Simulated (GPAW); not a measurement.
# Hf2CCl2 MXene monolayer: simulated STM images

Wanted: filled- and empty-state images of Hf2CCl2 MXene monolayer, with its work function.

Method: GPAW, PAW setups; layer in a repeated cell with vacuum, relaxation of atoms and in-plane cell, in the first sound run; inputs show where later runs differ, in GPAW 26.7.0.

### Step 1. The starting structure

The cell holds 5 atoms: 2 Cl, 2 Hf and 1 C. Its edges and angles: a = 3.289 Å, b = 3.289 Å, c = 20.133 Å, α = 90.0°, β = 90.0°, γ = 120.0°. Vacuum lies along c.

### Step 2. Relaxation

The atoms are relaxed first, since the surface dipole, and with it the work function, follows the positions of the outer layers.

Contents of run.py:

```python
import json
import numpy as np
from ase import Atoms
from ase.filters import FrechetCellFilter
from ase.optimize import BFGS
from gpaw import GPAW, PW

slab = Atoms(
    ['Cl', 'Hf', 'C', 'Hf', 'Cl'],
    positions=[
        [-0.00000, 1.89891, 7.00000],
        [1.64450, 0.94945, 8.76867],
        [0.00000, 0.00000, 10.06642],
        [-0.00000, 1.89891, 11.36417],
        [1.64450, 0.94945, 13.13284]],
    cell=[[3.289, 0.0, 0.0], [-1.6445, 2.84836, 0.0], [0.0, 0.0, 20.1328]],
    pbc=[True, True, True])

slab.calc = GPAW(mode=PW(600), xc='PBE', kpts={'size': (12, 12, 1), 'gamma': True},
                 occupations={'name': 'fermi-dirac', 'width': 0.05}, nbands='160%',
                 convergence={'density': 1e-05}, maxiter=200,
                 symmetry={'tolerance': 1e-3}, txt='slab.txt')
result = {}
# The in-plane cell is free; stress needs a cell that repeats along all three vectors
path = []
opt = BFGS(FrechetCellFilter(slab, mask=[1, 1, 0, 0, 0, 1]), maxstep=0.2)
opt.attach(lambda: path.append((slab.get_potential_energy(), slab.positions.tolist(), slab.get_forces().tolist())))
result['relaxed'] = bool(opt.run(fmax=0.02, steps=45))
result['path'] = path
result['cell'] = slab.cell.tolist()
print('in-plane lattice', slab.cell.cellpar().round(4)[[0, 1, 5]])
energy = slab.get_potential_energy()
fermi = slab.calc.get_fermi_level()
v = slab.calc.get_electrostatic_potential().mean((0, 1)) - fermi
n = slab.calc.get_pseudo_density().mean((0, 1))
L = slab.cell[2, 2]
z = np.arange(len(v)) * L / len(v)
low, high = slab.positions[:, 2].min(), slab.positions[:, 2].max()
below, above = np.interp([low - 4.8, high + 4.8], z, v)
slopes = [np.interp(x, z, np.gradient(v, z)) for x in (low - 4.8, high + 4.8)]
eps = np.array([[slab.calc.get_eigenvalues(k, s) for k in range(len(slab.calc.get_ibz_k_points()))]
                for s in range(slab.calc.get_number_of_spins())]) - fermi
top, bottom = eps[eps < 0].max(), eps[eps > 0].min()
dipole = slab.get_dipole_moment()[2]
print(f'energy {energy:.4f} eV, Fermi level {fermi:.4f} eV, dipole {dipole:.5f} e A')
print(f'potential 4.8 A off the faces, from the Fermi level: lower {below:.4f} eV, upper {above:.4f} eV')
print(f'slope of the potential there: lower {slopes[0]:.5f}, upper {slopes[1]:.5f} eV/A')
print(f'nearest levels on the mesh: {top:.4f} and {bottom:.4f} eV')
print('magnetic moment', round(slab.get_magnetic_moment(), 3))
result.update(energy=energy, fermi=fermi, dipole=dipole, below=below, above=above, slopes=slopes, edges=[top, bottom],
              z=z.tolist(), v=v.tolist(), n=n.tolist(), positions=slab.positions.tolist(),
              forces=slab.get_forces(apply_constraint=False).tolist(), moments=slab.get_magnetic_moments().tolist())
json.dump(result, open('result.json', 'w'))
```

The run is started by

```
$ OMP_NUM_THREADS=1 OPENBLAS_NUM_THREADS=1 python run.py
```

Output:

```text
Step          Energy          fmax
BFGS:    0      -34.772404        2.005796
BFGS:    1      -34.882645        1.238795
BFGS:    2      -34.986334        0.649906
BFGS:    3      -35.009228        0.580006
BFGS:    4      -35.048809        0.580957
BFGS:    5      -35.103543        0.471414
BFGS:    6      -35.120538        0.306823
BFGS:    7      -35.125512        0.191525
BFGS:    8      -35.128902        0.206344
BFGS:    9      -35.132413        0.190601
BFGS:   10      -35.133713        0.074907
BFGS:   11      -35.133886        0.008231
in-plane lattice [  3.4089   3.4089 120.    ]
energy -35.1305 eV, Fermi level 1.7040 eV, dipole 0.00053 e A
potential 4.8 A off the faces, from the Fermi level: lower 3.9050 eV, upper 3.9023 eV
slope of the potential there: lower 0.00061, upper 0.00058 eV/A
nearest levels on the mesh: -0.1914 and 0.0462 eV
magnetic moment 0.0
```

Elapsed: 13 min, on 1 thread of Arm Neoverse V2, shared host; peak memory 0.71 GiB.

This step gave:

| Quantity | Value |
| --- | --- |
| dipole along the normal | 5.28e-4 e·Å |
| levels nearest the Fermi level on the mesh | -0.1914, 0.04618 eV from the Fermi level |

Electrostatic potential energy of an electron (without an applied field's), less the Fermi level, planar mean against z:

```
z (Å)  electrostatic potential energy of an electron (without an applied field's), less the Fermi level, planar mean (eV)
  0.0                                                                                                                3.90
  0.5                                                                                                                3.90
  1.0                                                                                                                3.90
  1.5                                                                                                                3.90
  2.0                                                                                                                3.90
  2.5                                                                                                                3.91
  3.0                                                                                                                3.91
  3.5                                                                                                                3.91
  4.0                                                                                                                3.90
  4.5                                                                                                                3.90
  5.0                                                                                                                3.87
  5.5                                                                                                                3.72
  6.0                                                                                                                2.87
  6.5                                                                                                               -1.74
  7.0                                                                                                               -15.9
  7.5                                                                                                               -8.84
  8.0                                                                                                               -4.95
  8.5                                                                                                               -14.1
  9.0                                                                                                               -19.7
  9.5                                                                                                               -9.97
 10.0                                                                                                               -11.2
 10.5                                                                                                               -8.74
 11.0                                                                                                               -17.6
 11.5                                                                                                               -17.3
 12.0                                                                                                               -6.36
 12.5                                                                                                               -6.09
 13.0                                                                                                               -17.3
 13.5                                                                                                               -4.66
 14.0                                                                                                                2.27
 14.5                                                                                                                3.61
 15.0                                                                                                                3.85
 15.5                                                                                                                3.89
 16.0                                                                                                                3.90
 16.5                                                                                                                3.90
 17.0                                                                                                                3.90
 17.5                                                                                                                3.90
 18.0                                                                                                                3.90
 18.5                                                                                                                3.90
 19.0                                                                                                                3.90
 19.5                                                                                                                3.90
 20.0                                                                                                                3.90
```

The pseudo valence density, planar mean oscillates, so the rows of the table below give means over windows of 1.51 Å about each position, cut where the curve ends. Its maxima inside the range that stand out by 2 % of the span (Å: e/Å³): 7.4: 0.503, 8.9: 1.06, 11.2: 1.06, 12.8: 0.503. Its minima: 8.1: 0.301, 10.1: 0.520, 12.1: 0.301.

The pseudo valence density, planar mean by z; means over each step:

```
z (Å)  pseudo valence density, planar mean (e/Å³)
 3.78                                      9.1e-5
 5.29                                      0.0151
 6.80                                       0.363
 8.31                                       0.585
 9.82                                       0.594
11.33                                       0.707
12.84                                       0.422
14.35                                      0.0767
15.86                                      4.8e-4
17.37                                      3.7e-6
```

The relaxation lowered the energy of the cell by 0.364 eV (energies extrapolated to zero smearing; the optimiser's log prints free energies). The largest force left on a free atom is 0.0082 eV/Å.

(Part 1 of 2 ends here.)

[Logs are printed without paths, hosts, clocks, repeated set-up lines and the standing remarks that a program may print on its own settings, such as how far it seeks lower states.]

[Hosts, paths, dates, database ids (printed as entryN), source tags and the programs' standing remarks are cut or masked in the printed files.]
